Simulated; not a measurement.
# Simulated STM of 1T-SiTe2, 2 layers, AA, part 2 of 2

What would an STM show on 1T-SiTe2, 2 layers, AA at several biases?

Plane-wave DFT, PBE-D4, built-in PAW (the session's first sound run).

So far. Step 2 (Relaxation): The lattice constant a goes from 3.423 to 3.743 Å. Step 3 (Images and spectra): Over the biases and setpoints the corrugation runs from 0.066 to 0.33 Å.

## 4. Varying the input

A run with a changed input: it repeats the earlier run that gave the images with kpoints.mp_grid.grid from [24, 24, 1] to [5, 5, 1]; its output block differs too.

The input, input.yaml:

```yaml
crystal:
  lattice:
    - [3.7428698859, 0.0, 0.0]
    - [-1.871434943, 3.2414204043, 0.0]
    - [0.0, 0.0, 26.8283181784]
  atoms:
    - { symbol: Te, position: [0.6666666667, 0.3333333333, 0.3168294018] }
    - { symbol: Si, position: [0.0, 0.0, 0.3774534436] }
    - { symbol: Te, position: [0.3333333333, 0.6666666667, 0.4381756888] }
    - { symbol: Te, position: [0.6666666667, 0.3333333333, 0.5618243112] }
    - { symbol: Si, position: [0.0, 0.0, 0.6225465564] }
    - { symbol: Te, position: [0.3333333333, 0.6666666667, 0.6831705982] }
kpoints:
  mp_grid: { grid: [5, 5, 1] }
hamiltonian:
  xc: pbe
  dispersion: d4
scf:
  occupations: { method: fermi_dirac, width: 0.05 }
  convergence: { dr2_threshold: 1.0e-09 }
  n_extra_bands: 13
efield:
  axis: 3
  dipole_correction: true
  ramp_position: 0.97
  ramp_width: 0.06
output:
  band_densities: [{ e_range: [-2.0, 0] }, { e_range: [0, 2.0] }]
  write_potential: true
  write_density: true
  volumetric_format: npy
```

The run is started by

```console
> dft run input.yaml --threads 2 --pin off --max-ram 3072MiB --backend cpu --events-out ev --progress --plain --runs-dir out
```

Wall time 14 s (2 threads of Arm Neoverse N1, shared host); peak memory 0.51 GiB; 19 s of CPU time.

```tsv
quantity	this run	earlier run	difference
work function, upper face (eV)	4.751	4.724	0.027
decay constant at -2 V (Å⁻¹)	1.351	1.335	0.016
corrugation at -2 V, setpoint from 3.5 Å (Å)	0.3140	0.3262	-0.012
decay constant at +2 V (Å⁻¹)	0.9608	1.012	-0.051
corrugation at +2 V, setpoint from 3.5 Å (Å)	0.2512	0.2098	0.041
```

What moves beyond 0.01 in its unit (for the dipole 0.5 % and 5e-5 e·Å, for corrugations under 0.1 Å a tenth of their size): decay constant at +2 V (-0.0515 Å⁻¹), corrugation at +2 V, setpoint from 3.5 Å (+0.0414 Å), work function, upper face (+0.0268 eV), decay constant at -2 V (+0.0158 Å⁻¹) and corrugation at -2 V, setpoint from 3.5 Å (-0.0123 Å).

The change shows in the results, which are not taken further.

## 5. A changed input: efield.amplitude = -0.3

Another changed input: it repeats the earlier run that gave the images with efield.amplitude to -0.3; its output block differs too.

input.yaml: that of step 4 with these lines changed.

```diff
@@ -13,3 +13,3 @@
 kpoints:
-  mp_grid: { grid: [5, 5, 1] }
+  mp_grid: { grid: [24, 24, 1] }
 hamiltonian:
@@ -26,2 +26,3 @@
   ramp_width: 0.06
+  amplitude: -0.3
 output:
```

Wall time 2.1 min (2 threads); peak memory 1.2 GiB; 4 min of CPU time.

This step gave:

```
energy at zero smearing : -29193.5919 eV
dipole along the normal : -0.2513 e·Å
decay constant at -2 V  : 1.230 Å⁻¹
decay constant at +2 V  : 0.7949 Å⁻¹
```

Tip height over the top atom over a1 and a2. Constant current at the density 1.272e-04 e/Å^3, sample bias -2 V.

Ten even steps from '0' (3.34 Å) to '9' (3.67 Å):
```
111223445566666665544322111
112234456667777666544322111
122345567777877776554322111
223455677888888776554322111
234556788899988876554322112
344567889999998876544322122
345678899999998876543322223
456778999999998776543222223
456788999999988765433222233
566789999999987665432212234
567789999999877654322112234
567889999998876543221112234
567788999887765432211112234
567788888877654332110112334
566778887766543321000012334
566777777665433210000012334
556666666554322100000012234
455555555443221000000012234
444555444332211000000112233
344444433322110000000112233
333333332221111000011112223
222222222211111111111112222
222222222222222222222222222
111111122222223332222222111
111111222333333333333222111
111112233344444444433322111
011122334455555555443322111
```
Columns: a1 from 0 to 0.963; rows upwards: a2 from 0 to 0.963.

Tip height over the top atom over a1 and a2. Constant current at the density 8.266e-05 e/Å^3, sample bias +2 V.

Ten even steps from '_' (3.40 Å) to '@' (3.62 Å):
```
______..::::--==++++**************++++==--::::..______
____..::::--==++++****########****++++==--::::..______
__..::::--==++****######%%######****++==--::::..______
..::::--==++**####%%%%%%%%%%%%####**++==--::::....__..
::::--==++**####%%%%@@@@@@%%%%####**++==--::::........
::--==++**####%%%%@@@@@@@@%%%%####**++==--::::......::
--==++**####%%@@@@@@@@@@@@@@%%####**++==--::::....::::
==++++**##%%%%@@@@@@@@@@@@%%%%##**++++==--::::..::::--
==++**##%%%%@@@@@@@@@@@@@@%%%%##**++==----::::::::----
++****##%%@@@@@@@@@@@@@@@@%%##****++==--::::::::::--==
++**####%%@@@@@@@@@@@@@@%%####**++==----::::::::----==
++**##%%%%@@@@@@@@@@@@%%%%##**++====--::::::::::--====
++**####%%%%%%@@%%%%%%####**++++==--::::::::::::--==++
++**####%%%%%%%%%%%%####**++++==--::::......::::--==++
++****##############****++++==--::::........::::--==++
++******########******++====--::::..........::::--====
++++++**********++++++====--::::............::::--====
==++++++++++++++++====----::::..............::::----==
==================------::::................::::------
--------------------::::::::..............::::::::----
::::::::::::::::::::::::::::............::::::::::::::
::::::::::::::::::::::::::::::::::::::::::::::::::::::
..................::::::::::::::::::::::::::::........
________........::::::------------------::::::........
__________....::::------============------::::....____
________....::::----======++++++======----::::....____
________..::::--====++++++++++++++++====--::::..______
```
Columns: a1 from 0 to 0.963; rows upwards: a2 from 0 to 0.963.

```tsv
quantity	this run	earlier run	difference
dipole along the normal (e·Å)	-0.2513	5.07e-8	-0.25
decay constant at -2 V (Å⁻¹)	1.230	1.335	-0.10
corrugation at -2 V, setpoint from 3.5 Å (Å)	0.3335	0.3262	0.0073
decay constant at +2 V (Å⁻¹)	0.7949	1.012	-0.22
corrugation at +2 V, setpoint from 3.5 Å (Å)	0.2163	0.2098	0.0065
```

The applied field differs between the two, so the dipoles differ in any case.

Besides the dipole, what moves beyond 0.01 in its unit (for the dipole 0.5 % and 5e-5 e·Å, for corrugations under 0.1 Å a tenth of their size): decay constant at +2 V (-0.217 Å⁻¹) and decay constant at -2 V (-0.105 Å⁻¹).

## 6. Results

| Quantity | Value |
| --- | --- |
| work function | 4.72 eV |
| filled states, sample bias -0.8 V, setpoint the mean density at 3.5 Å | corrugation 0.30 Å, highest over Te |
| filled states, sample bias -2 V, setpoint the mean density at 3.5 Å | corrugation 0.33 Å, highest over Te |
| filled states, sample bias -3 V, setpoint the mean density at 3.5 Å | corrugation 0.29 Å, highest over Te |
| empty states, sample bias +0.8 V, setpoint the mean density at 3.5 Å | corrugation 0.20 Å, highest over Te |
| empty states, sample bias +2 V, setpoint the mean density at 3.5 Å | corrugation 0.21 Å, highest over Te |
| empty states, sample bias +3 V, setpoint the mean density at 3.5 Å | corrugation 0.066 Å, highest 2.2 Å off the nearest upper atom (Te) |

In words: The bright spots lie over Te in the filled states and over Te or, by bias and height, over a site between the upper atoms in the empty states, with corrugations from 0.066 to 0.33 Å. Between 3 and 5 Å the density falls as exp(−2κz) with κ from 0.91 to 1.35 Å⁻¹, so the current drops by a factor of 6.1 to 15 per ångström. The Tersoff-Hamann model takes an s-wave tip and leaves out forces between tip and sample. Spin-orbit coupling is left out, which matters for the bands of elements this heavy.

[Logs are printed without paths, hosts, clocks, repeated set-up lines and the standing remarks that a program may print on its own settings, such as how far it seeks lower states.]

[Hosts, paths, dates, database ids (printed as entryN), source tags and the programs' standing remarks are cut or masked in the printed files.]
